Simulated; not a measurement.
# Local modes: O on the N site, ionised in GaN

Aim: the local vibrational modes of O on the N site, ionised in GaN, and how they hang on mass.

Program: an electronic-structure code. Level of theory: DFT LDA, scalar-relativistic, plane waves, PAW; PAW set soft_1. Results are calculated unless marked as measured.

## 1. The host crystal

It takes space group P6_3mc (No. 186, hexagonal). Conventional cell: a = 3.190 Å, b = 3.190 Å, c = 5.190 Å, α = 90.00°, β = 90.00°, γ = 120.00°. Nearest to Ga lie 4 N at 1.95 to 1.96 Å. N has 4 Ga at 1.95 to 1.96 Å nearest. Farther neighbours and most contacts between anions are not listed.

As a file:

```cif
data_structure
_symmetry_space_group_name_H-M 'P6_3mc'
_symmetry_Int_Tables_number 186
_cell_length_a 3.1900
_cell_length_b 3.1900
_cell_length_c 5.1900
_cell_angle_alpha 90.000
_cell_angle_beta 90.000
_cell_angle_gamma 120.000
_cell_volume 45.74
loop_
_atom_site_label
_atom_site_type_symbol
_atom_site_symmetry_multiplicity
_atom_site_Wyckoff_symbol
_atom_site_fract_x
_atom_site_fract_y
_atom_site_fract_z
_atom_site_occupancy
Ga1 Ga 2 b 0.33333 0.66667 0.00000 1
N1 N 2 b 0.33333 0.66667 0.37800 1
```

## 2. Relaxation of the host

The host crystal is relaxed at the same level, and its lengths set those of the cells that follow.

input.yaml

```yaml
crystal:
  lattice:
    - [3.19, 0.0, 0.0]
    - [-1.595, 2.7626210381, 0.0]
    - [0.0, 0.0, 5.19]
  atoms:
    - { symbol: Ga, position: [0.3333333333, 0.6666666667, 0.0] }
    - { symbol: Ga, position: [0.6666666667, 0.3333333333, 0.5] }
    - { symbol: "N", position: [0.3333333333, 0.6666666667, 0.378] }
    - { symbol: "N", position: [0.6666666667, 0.3333333333, 0.878] }
kpoints:
  mp_grid: { grid: [12, 12, 6] }
hamiltonian:
  xc: lda
  pseudopotentials: { kind: paw, paw: { folder: soft_1 }, xc_functional: pbe }
scf:
  occupations: { method: gaussian, width: 0.02 }
output:
  forces: true
  stress: true
  eigenvalues: true
relax:
  adjacent_minimum: "off"
  f_tol: 0.002
  max_steps: 60
  cell: { stress_tol: 0.02 }
```

On the command line:

```sh
$ dft run input.yaml --threads 16 --pin off --max-ram 40960MiB --backend cpu --events-out ev --progress --plain --runs-dir out
```

Numbers of over 12 decimals in the logs are rounded to 6 here.

The program printed:

```text
The last accepted step is kept in <dir> (removed where the run ends without a failure and the disk answers)
Engine: dft, aarch64-unknown-linux-gnu
Pseudopotentials: kind: paw
Pseudopotential: Ga, paw, valence charge 13, recommended cutoff 420 eV (normal), soft_1/Ga.paw
Pseudopotential: N, paw, valence charge 5, recommended cutoff 420 eV (normal), soft_1/N.paw
Functional definition: SPW92
[...]
cell:  # Å, volume = 44.2005 Å³
    - [3.151646, 0, 0]
    - [-1.575823, 2.729406, 0]
    - [0, 0, 5.138325]
  atoms:
    - { symbol: Ga, position: [0.333333, 0.666667, 0.000801162] }
    - { symbol: Ga, position: [0.666667, 0.333333, 0.500801] }
    - { symbol: N, position: [0.333333, 0.666667, 0.377199] }
    - { symbol: N, position: [0.666667, 0.333333, 0.877199] }
[key lines of the parts left out:]
SCF converged after 5 iterations
Free energy (F): -8164.198047 eV
Fermi energy:    10.894982 eV
P = ⅓ Tr σ = -0.0020 GPa (-0.020 kbar)
```

Run time: 6.3 s. Hardware: 16 threads of Arm Neoverse V1, shared host; peak memory 0.62 GiB.

Step by step:

```
step  energy less that of the first step (eV)  largest force component (eV/Å)  pressure (GPa)  volume (Å³)
   1                                   0.0000                          0.0666           -6.41        45.74
   2                                  -0.0289                          0.0484           -2.62        44.81
   3                                  -0.0354                          0.0166            0.17        44.19
   4                                  -0.0353                          0.0101            0.01        44.22
   5                                  -0.0353                          0.0001            0.00        44.22
  6*                                  -0.0323                          0.0000           -0.10        44.22
   7                                  -0.0324                          0.0000            0.00        44.20
  8*                                  -0.0323                          0.0000            0.00        44.20
```

Relaxation steps marked * repeat the geometry before them on a plane-wave basis chosen anew for their cell, so energy and pressure can jump there.

Forces are held to the 12 operations that the run works with; a distortion that breaks them can't arise in this run.

```
conventional cell, symmetrised  before  after  change
                         a (Å)   3.190  3.152  -1.2 %
                         b (Å)   3.190  3.152  -1.2 %
                         c (Å)   5.190  5.138  -1.0 %
              volume (Å³/atom)   11.43  11.05  -3.4 %
```

Final coordinates:

```xyz
4
Lattice="3.1516 0.0000 0.0000 -1.5758 2.7294 0.0000 0.0000 0.0000 5.1383" Properties=species:S:1:pos:R:3 pbc="T T T"
Ga    0.0000    1.8196    0.0041
Ga    1.5758    0.9098    2.5733
N     0.0000    1.8196    1.9382
N     1.5758    0.9098    4.5073
```

This step gave:

```
pressure          : -0.001955 GPa
gap on the k-mesh : 2.134 eV
volume per atom   : 11.05 Å³
```

The largest force component left is 0.010 meV/Å.

(Part 1 of 3 ends here.)

[Logs are printed without paths, hosts, clocks, repeated set-up lines and the standing remarks that a program may print on its own settings, such as how far it seeks lower states.]

[Hosts, paths, dates, database ids (printed as entryN), source tags and the programs' standing remarks are cut or masked in the printed files.]
